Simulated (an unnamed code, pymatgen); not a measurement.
# What does ZnGaGeH look like in a diffractometer?

```cif
data_sample
_cell_length_a 3.96385
_cell_length_b 3.96385
_cell_length_c 5.20225
_cell_angle_alpha 90.0000
_cell_angle_beta 90.0000
_cell_angle_gamma 120.0000
_space_group_name_H-M_alt 'P 1'
_space_group_IT_number 1
loop_
_space_group_symop_operation_xyz
  'x,y,z'
loop_
_atom_site_label
_atom_site_type_symbol
_atom_site_fract_x
_atom_site_fract_y
_atom_site_fract_z
_atom_site_occupancy
  Ge1 Ge 0.666667 0.333333 0.34518 1
  Ga1 Ga 0.000000 0.000000 0.56869 1
  Zn1 Zn 0.333333 0.666667 0.10832 1
  H1 H 0.000000 0.000000 0.88090 1
```

A made-up structure: cell and coordinates come from a PBE relaxation of a made-up starting structure.

Give the powder pattern for X-rays of λ = 0.4138 Å, 2θ from 2° to 20° (lines of intensity 1 or more; no thermal factor).

```csv
2θ (°),d (Å),I,hkl
4.559,5.2023,28.9,001
8.282,2.8652,100.0,101
9.125,2.6011,2.7,002
11.455,2.0732,47.1,102
11.984,1.9819,46.3,2 -1 0
12.828,1.8521,13.4,2 -1 1
14.585,1.6300,21.3,201
15.083,1.5765,4.0,2 -1 2
15.364,1.5478,22.1,103
16.608,1.4326,15.9,202
18.308,1.3006,3.6,004
18.919,1.2589,18.7,3 -1 1
19.530,1.2199,10.2,203
19.590,1.2162,1.6,104
```

The strongest lines are 101 at 8.28°, 102 at 11.46° and 2 -1 0 at 11.98°. These are simulated lines (pymatgen; kinematic powder X-ray diffraction, neutral independent atoms without anomalous dispersion, Lorentz-polarisation factor of an unpolarised beam without monochromator).

Run times and hardware (ZnGaGeH), all on 4 threads of Arm Neoverse V1, shared host:

| program | run | level | atoms | k-mesh | cutoff | wall time |
| --- | --- | --- | --- | --- | --- | --- |
| pymatgen | X-ray powder pattern | – | – | – | – | 1.6 s |
| unnamed code | cell relaxation | PBE | 4 | 8×8×6 | 420 eV | 42 s |

[Logs are printed without paths, hosts, clocks, repeated set-up lines and the standing remarks that a program may print on its own settings, such as how far it seeks lower states.]

[A formula made up here can match a known compound.]
